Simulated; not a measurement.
Computed results, one entry a study.

**A hypothetical structure for ZrNbBN**

Symmetry: R3m, No. 160, trigonal system. The conventional cell has a = 3.264 Å, b = 3.264 Å, c = 16.109 Å, α = 90.00°, β = 90.00°, γ = 120.00°. Nb has 3 B at 2.28 Å and 3 N at 2.28 Å nearest. Nearest to Zr lie 3 N at 2.32 Å and 3 B at 2.37 Å. N has 3 Nb at 2.28 Å and 3 Zr at 2.32 Å nearest. Nearest to B lie 3 Nb at 2.28 Å and 3 Zr at 2.37 Å. Farther neighbours and most contacts between anions are not listed.

- method: DFT, PBE, plane-wave PAW, files of the set soft_1, scalar-relativistic, no spin, cell and ions relaxed at zero pressure; PAW set soft_1 (and 1 further level or step)
- program: unnamed code
- settings of one run: cutoff 420 eV, 10×10×10 k-mesh, Fermi-Dirac occupations, smearing width 0.05 eV, PAW set soft 1
- cost: 2 runs, 30 s in all on 4 threads of Arm Neoverse V2, shared host (the runs of this entry)
- notes: This run has no spin polarisation although its electron count is odd. Bands cross the Fermi level, so it is a metal or semimetal at this level. The electron count is odd, which forces that without spin polarisation or a larger cell. The runs have no spin, and magnetism wasn’t tested.
- space group, relaxed: R3m
- conventional cell: a = 3.264, b = 3.264, c = 16.109 Å; α = 90.0°, β = 90.0°, γ = 120.0°
- volume per atom: 12.38 Å³ (guess 10.97)

ZrNbBN relaxes to R3m with a = 3.264, b = 3.264 and c = 16.109 Å. The guessed volume was 11 % too small.

[Hosts, paths, dates, database ids (printed as entryN), source tags and the programs' standing remarks are cut or masked in the printed files.]
